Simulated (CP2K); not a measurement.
**Inner-shell spectrum of beta-propiolactone**

Aim: the absorption lines of gas-phase beta-propiolactone (C K edge), atom by atom, and how they depend on functional, basis and the core-level correction.

Method: linear-response TDDFT with core-valence separation, all-electron GAPW, in CP2K 2026.2.

Report form: the programs' logs are mostly left out.

**1. Starting point**

Bond lengths: O1–C2 1.209 Å, C2–C3 1.537 Å, C3–C4 1.524 Å, C2–O5 1.358 Å, C4–O5 1.452 Å, C3–H6 1.091 Å, C3–H7 1.091 Å, C4–H8 1.094 Å, C4–H9 1.094 Å. Angles: O1–C2–C3 137.5°, O1–C2–O5 128.7°, C3–C2–O5 93.9°, C2–C3–C4 83.0°, C2–C3–H6 114.1°, C2–C3–H7 114.1°, C4–C3–H6 115.8°, C4–C3–H7 115.8°, H6–C3–H7 111.4°, C3–C4–O5 90.8°, C3–C4–H8 115.6°, C3–C4–H9 115.6°, O5–C4–H8 111.6°, O5–C4–H9 111.6°.

**2. Relaxing the start structure**

The start structure is a rough guess, built from the bonding pattern.

Input file run.inp:

```
&GLOBAL
  PROJECT mol
  RUN_TYPE GEO_OPT
  PRINT_LEVEL LOW
  PREFERRED_DIAG_LIBRARY SCALAPACK
&END GLOBAL
&MOTION
  &GEO_OPT
    OPTIMIZER BFGS
    MAX_ITER 60
    MAX_FORCE 6.0E-4
    MAX_DR 6.0E-3
    RMS_DR 3.0E-3
  &END GEO_OPT
&END MOTION
&FORCE_EVAL
  &DFT
    BASIS_SET_FILE_NAME BASIS_MOLOPT_UZH
    POTENTIAL_FILE_NAME POTENTIAL_UZH
    CHARGE 0
    &MGRID
      CUTOFF 320
      REL_CUTOFF 40
    &END MGRID
    &SCF
      EPS_SCF 1.0E-6
      MAX_SCF 60
    &END SCF
    &XC
      &XC_FUNCTIONAL PBE
      &END XC_FUNCTIONAL
    &END XC
  &END DFT
  &SUBSYS
    &CELL
      ABC 11 11 11
      PERIODIC XYZ
    &END CELL
    &TOPOLOGY
      &CENTER_COORDINATES
      &END CENTER_COORDINATES
    &END TOPOLOGY
    &COORD
      O     2.344500    0.154100    0.365400
      C     1.160600   -0.048900    0.231300
      C    -0.065500    0.711000   -0.298300
      C    -0.793900   -0.571400    0.085400
      O     0.449100   -1.161200    0.549700
      H    -0.325400    1.597100    0.282900
      H    -0.024700    0.932900   -1.365900
      H    -1.522100   -0.476100    0.895700
      H    -1.222700   -1.137500   -0.746200
    &END COORD
    &KIND O
      BASIS_SET TZV2P-MOLOPT-PBE-GTH-q6
      POTENTIAL GTH-PBE-q6
    &END KIND
    &KIND C
      BASIS_SET TZV2P-MOLOPT-PBE-GTH-q4
      POTENTIAL GTH-PBE-q4
    &END KIND
    &KIND H
      BASIS_SET TZV2P-MOLOPT-PBE-GTH-q1
      POTENTIAL GTH-PBE-q1
    &END KIND
  &END SUBSYS
&END FORCE_EVAL
```

Run with:

```
OMP_NUM_THREADS=4 cp2k.psmp -i run.inp -o run.out
```

The job ended after 1.8 min (4 threads of Arm Neoverse V1, shared host; peak memory 0.8 GiB; 4.4 min of CPU time).

The optimisation converged. Bond lengths (Å): O1–C2 1.202, C2–C3 1.528, C2–O5 1.394, C3–C4 1.534, C4–O5 1.491, C–H 1.095.

**3. C K edge, PBEh(45%), aug-cc-pVDZ**

One atom of each bonding pattern is excited: C2 (bonded to C and 2 O), C3 (bonded to 2 C and 2 H) and C4 (bonded to C, O and 2 H).

Input file run.inp:

```
&GLOBAL
  PROJECT mol
  RUN_TYPE ENERGY
  PRINT_LEVEL LOW
  PREFERRED_DIAG_LIBRARY SCALAPACK
&END GLOBAL
&FORCE_EVAL
  &DFT
    BASIS_SET_FILE_NAME EMSL_BASIS_SETS
    POTENTIAL_FILE_NAME POTENTIAL
    AUTO_BASIS RI_XAS MEDIUM
    CHARGE 0
    &MGRID
      CUTOFF 300
      REL_CUTOFF 50
      NGRIDS 5
    &END MGRID
    &QS
      METHOD GAPW
    &END QS
    &POISSON
      PERIODIC NONE
      PSOLVER WAVELET
    &END POISSON
    &SCF
      SCF_GUESS ATOMIC
      EPS_SCF 1.0E-07
      MAX_SCF 60
    &END SCF
    &XC
      &XC_FUNCTIONAL
        &HYB_GGA_XC_PBEH
          _BETA 0.45
        &END HYB_GGA_XC_PBEH
      &END XC_FUNCTIONAL
      &HF
        FRACTION 0.45
        &MEMORY
          MAX_MEMORY 6000
        &END MEMORY
      &END HF
    &END XC
    &XAS_TDP
      &DONOR_STATES
        DEFINE_EXCITED BY_INDEX
        ATOM_LIST 2 3 4
        STATE_TYPES 1s 1s 1s
        N_SEARCH 5
        LOCALIZE
      &END DONOR_STATES
      TAMM_DANCOFF T
      N_EXCITED 30
      GRID C 150 200
      &KERNEL
        RI_REGION 3
        &XC_FUNCTIONAL
          &HYB_GGA_XC_PBEH
            _BETA 0.45
          &END HYB_GGA_XC_PBEH
        &END XC_FUNCTIONAL
        &EXACT_EXCHANGE
          FRACTION 0.45
        &END EXACT_EXCHANGE
      &END KERNEL
    &END XAS_TDP
    &LOCALIZE
    &END LOCALIZE
  &END DFT
  &SUBSYS
    &CELL
      ABC 12 12 12
      PERIODIC NONE
    &END CELL
    &TOPOLOGY
      &CENTER_COORDINATES
      &END CENTER_COORDINATES
    &END TOPOLOGY
    &COORD
      O     2.338986    0.100196    0.411439
      C     1.158324   -0.061129    0.252389
      C    -0.036482    0.708355   -0.309965
      C    -0.832349   -0.546431    0.069463
      O     0.408483   -1.185086    0.593911
      H    -0.272990    1.622291    0.245987
      H     0.041713    0.936212   -1.378408
      H    -1.567399   -0.437285    0.874141
      H    -1.238285   -1.137122   -0.758957
    &END COORD
    &KIND O
      BASIS_SET aug-cc-pVDZ
      POTENTIAL ALL
    &END KIND
    &KIND C
      BASIS_SET aug-cc-pVDZ
      POTENTIAL ALL
    &END KIND
    &KIND H
      BASIS_SET aug-cc-pVDZ
      POTENTIAL ALL
    &END KIND
  &END SUBSYS
&END FORCE_EVAL
```

Wall time 39 s (4 threads); peak memory 1.6 GiB; 1.8 min of CPU time.

151 basis functions. The leading line of an atom is its first one with 35 % of the strongest within 2.5 eV of its lowest line over the strength cut. The first lines with a strength over 0.0015, states within 0.01 eV together:

```csv
atom,energy (eV),states,"strength, one atom"
C2 (bonded to C and 2 O),283.57,1,0.0757
,288.08,1,0.0029
,288.30,1,0.0198
,288.89,1,0.0052
,289.58,1,0.0059
,289.80,1,0.0109
,290.47,1,0.0033
C3 (bonded to 2 C and 2 H),283.96,1,0.0041
,284.52,1,0.0095
,285.08,1,0.0191
,285.42,1,0.0170
,285.50,1,0.0073
,286.26,1,0.0141
,286.72,1,0.0070
"C4 (bonded to C, O and 2 H)",284.69,1,0.0537
,285.72,1,0.0066
,285.87,1,0.0098
,286.50,1,0.0158
,286.76,1,0.0061
,287.46,1,0.0205
,287.90,1,0.0100
```

On this uncorrected scale the thresholds (GW2X ionisation energy less its shift, from the run below) lie at C2 290.0, C3 287.0 and C4 288.2 eV; lines above them are discretised continuum.

Broadened with Gaussians of full width 0.5 eV, alike atoms added (oscillator strength per eV; rows of zeros left out):

```csv
E (eV),sum,C2,C3,C4
283.00,0.004,0.004,0.000,0.000
283.25,0.047,0.047,0.000,0.000
283.50,0.135,0.134,0.001,0.000
283.75,0.103,0.098,0.005,0.000
284.00,0.027,0.018,0.008,0.001
284.25,0.024,0.001,0.011,0.012
284.50,0.087,0.000,0.019,0.068
284.75,0.118,0.000,0.021,0.096
285.00,0.075,0.000,0.040,0.035
285.25,0.060,0.000,0.056,0.005
285.50,0.060,0.000,0.048,0.011
285.75,0.046,0.000,0.018,0.028
286.00,0.036,0.000,0.014,0.022
286.25,0.047,0.000,0.028,0.020
286.50,0.059,0.000,0.024,0.035
286.75,0.053,0.000,0.027,0.026
287.00,0.038,0.000,0.026,0.012
287.25,0.039,0.000,0.015,0.024
287.50,0.066,0.000,0.025,0.041
287.75,0.075,0.003,0.038,0.034
288.00,0.077,0.019,0.023,0.034
288.25,0.074,0.040,0.011,0.022
288.50,0.051,0.027,0.009,0.015
288.75,0.058,0.012,0.015,0.030
289.00,0.068,0.009,0.026,0.033
289.25,0.052,0.006,0.024,0.021
289.50,0.035,0.018,0.010,0.007
289.75,0.032,0.028,0.002,0.003
290.00,0.021,0.016,0.001,0.003
290.25,0.024,0.012,0.006,0.006
290.50,0.044,0.024,0.010,0.010
290.75,0.045,0.021,0.014,0.010
291.00,0.039,0.016,0.018,0.005
291.25,0.035,0.018,0.013,0.004
291.50,0.031,0.009,0.015,0.006
291.75,0.040,0.017,0.017,0.006
292.00,0.051,0.034,0.014,0.003
292.25,0.052,0.036,0.008,0.008
292.50,0.062,0.034,0.012,0.017
292.75,0.062,0.031,0.020,0.010
293.00,0.038,0.014,0.012,0.012
```

**4. GW2X correction, C K edge**

Changed: GW2X switched on. The orbitals of the earlier run with this functional and basis are copied in, so most of the SCF is skipped.

Edit run.inp of step 3 so:

```diff
@@ -25,3 +25,3 @@
     &SCF
-      SCF_GUESS ATOMIC
+      SCF_GUESS RESTART
       EPS_SCF 1.0E-07
@@ -64,2 +64,4 @@
       &END KERNEL
+      &GW2X
+      &END GW2X
     &END XAS_TDP
```

Elapsed: 17 s, on 4 threads; peak memory 1.6 GiB.

The closing ENERGY line (-265.660 Ha) differs from the SCF total energy (-266.908 Ha); it is printed after the GW2X step and isn't used here.

Against PBEh(45%) in aug-cc-pVDZ, the leading lines move by +6.67 eV (C2, to 290.24), +6.27 eV (C3, to 290.79) and +6.31 eV (C4, to 291.00).

```csv
atom,GW2X shift (eV),core ionisation energy (eV),leading line (eV),term value (eV)
C2,6.67,296.66,290.24,6.42
C3,6.26,293.27,290.79,2.48
C4,6.32,294.50,291.00,3.50
```

**5. Another functional, C K edge**

Changed: functional from PBEh(45%) to PBE0.

Edit run.inp of step 3 so:

```diff
@@ -32,3 +32,2 @@
         &HYB_GGA_XC_PBEH
-          _BETA 0.45
         &END HYB_GGA_XC_PBEH
@@ -36,3 +35,3 @@
       &HF
-        FRACTION 0.45
+        FRACTION 0.25
         &MEMORY
@@ -57,3 +56,2 @@
           &HYB_GGA_XC_PBEH
-            _BETA 0.45
           &END HYB_GGA_XC_PBEH
@@ -61,3 +59,3 @@
         &EXACT_EXCHANGE
-          FRACTION 0.45
+          FRACTION 0.25
         &END EXACT_EXCHANGE
```

Run time: 38 s. Hardware: 4 threads; peak memory 1.6 GiB.

Against PBEh(45%) in aug-cc-pVDZ, the leading lines move by -4.96 eV (C2, to 278.61) and -5.55 eV (C4, to 279.14); the strength of C2's goes from 0.0757 to 0.0628. For C3 the rule picks another line of the list in the two runs, so no shift is given. The next line of C2 over the strength cut lies 2.93 eV higher, against 4.51.

**6. Another basis, C K edge**

Changed: basis from aug-cc-pVDZ to pc-2.

Edit run.inp of step 3 so:

```diff
@@ -89,3 +89,3 @@
     &KIND O
-      BASIS_SET aug-cc-pVDZ
+      BASIS_SET pc-2
       POTENTIAL ALL
@@ -93,3 +93,3 @@
     &KIND C
-      BASIS_SET aug-cc-pVDZ
+      BASIS_SET pc-2
       POTENTIAL ALL
@@ -97,3 +97,3 @@
     &KIND H
-      BASIS_SET aug-cc-pVDZ
+      BASIS_SET pc-2
       POTENTIAL ALL
```

Wall time 52 s (4 threads); peak memory 2.2 GiB.

Against PBEh(45%) in aug-cc-pVDZ, the leading lines move by -0.26 eV (C2, to 283.31), -0.03 eV (C3, to 284.49) and -0.24 eV (C4, to 284.45); the strength of C2's goes from 0.0757 to 0.0799. The next line of C2 over the strength cut lies 4.85 eV higher, against 4.51.

```csv
atom,energy (eV),states,"strength, one atom"
C2 (bonded to C and 2 O),283.31,1,0.0799
,288.16,1,0.0179
,288.29,1,0.0123
,289.09,1,0.0126
C3 (bonded to 2 C and 2 H),283.70,1,0.0043
,284.49,1,0.0139
,284.93,1,0.0261
,285.43,1,0.0263
"C4 (bonded to C, O and 2 H)",284.45,1,0.0573
,285.69,1,0.0091
,285.76,1,0.0098
,286.43,1,0.0255
```

**7. A changed run, C K edge**

In this try the input is made faulty on purpose, to show what that does.

Edit run.inp of step 3 so:

```diff
@@ -25,3 +25,3 @@
     &SCF
-      SCF_GUESS ATOMIC
+      SCF_GUESS RESTART
       EPS_SCF 1.0E-07
@@ -60,5 +60,2 @@
         &END XC_FUNCTIONAL
-        &EXACT_EXCHANGE
-          FRACTION 0.45
-        &END EXACT_EXCHANGE
       &END KERNEL
```

Run time: 16 s. Hardware: 4 threads; peak memory 1.6 GiB.

The input has a fault: exact exchange is left out of the kernel though the ground state has it. Against PBEh(45%) in aug-cc-pVDZ, the leading line moves by +5.89 eV, to 290.41 eV; the strength of C3's goes from 0.0095 to 0.0034, so the two may not be the same state. For C2 and C4 the rule picks another line of the list in the two runs, so no shift is given. The next line of C3 over the strength cut lies 0.92 eV higher, against 0.56.

Exact exchange in the kernel carries most of the electron–hole attraction. Without it the lines fall back towards bare orbital-energy differences, higher up and mixed.

```csv
atom,energy (eV),states,"strength, one atom"
C2 (bonded to C and 2 O),290.58,1,0.0037
,291.26,1,0.0223
,291.57,1,0.0071
,292.67,1,0.0056
C3 (bonded to 2 C and 2 H),290.02,1,0.0018
,290.41,1,0.0034
,291.33,1,0.0039
,291.60,1,0.0047
"C4 (bonded to C, O and 2 H)",289.24,1,0.0016
,291.61,1,0.0046
,292.19,1,0.0090
,292.38,1,0.0022
```

**8. The C K edge level by level**

```csv
level,exact exchange (%),C2 (eV),C3 (eV),C4 (eV)
PBE0,25,278.61,278.85*,279.14
PBEh(45%),45,283.57,284.52*,284.69
PBEh(45%) + GW2X,45,290.24,290.79*,291.00
```

Leading lines; a star marks one with a weaker line over the strength cut below it.

**9. Results**

```
C 1s ionisation energy, PBEh(45%) + GW2X  : C2 296.66, C3 293.27 and C4 294.50 eV
C K edge, leading lines, PBEh(45%) + GW2X : C2 290.24 eV, C3 290.79 eV and C4 291.00 eV
```

What this shows: At the C K edge the leading line of C2 moves from 278.6 eV (PBE0) to 283.6 eV (PBEh(45%)); with GW2X it lies at 290.2 eV (PBEh(45%)). At PBEh(45%) + GW2X the leading lines run from C2 (bonded to C and 2 O) to C4 (bonded to C, O and 2 H) over 0.76 eV. Lines are vertical, at one geometry, with no vibrational structure. GW2X ionisation energies and lines can be off by 1 to 2 eV either way, and a good line position may hide errors that cancel. These values hold no scalar relativity, about 0.1 eV for C 1s. Rydberg lines, and the discretised continuum above threshold, depend on the basis and the box.

[Logs are printed without paths, hosts, clocks, repeated set-up lines and the standing remarks that a program may print on its own settings, such as how far it seeks lower states.]

[Hosts, paths, dates, database ids (printed as entryN), source tags and the programs' standing remarks are cut or masked in the printed files.]
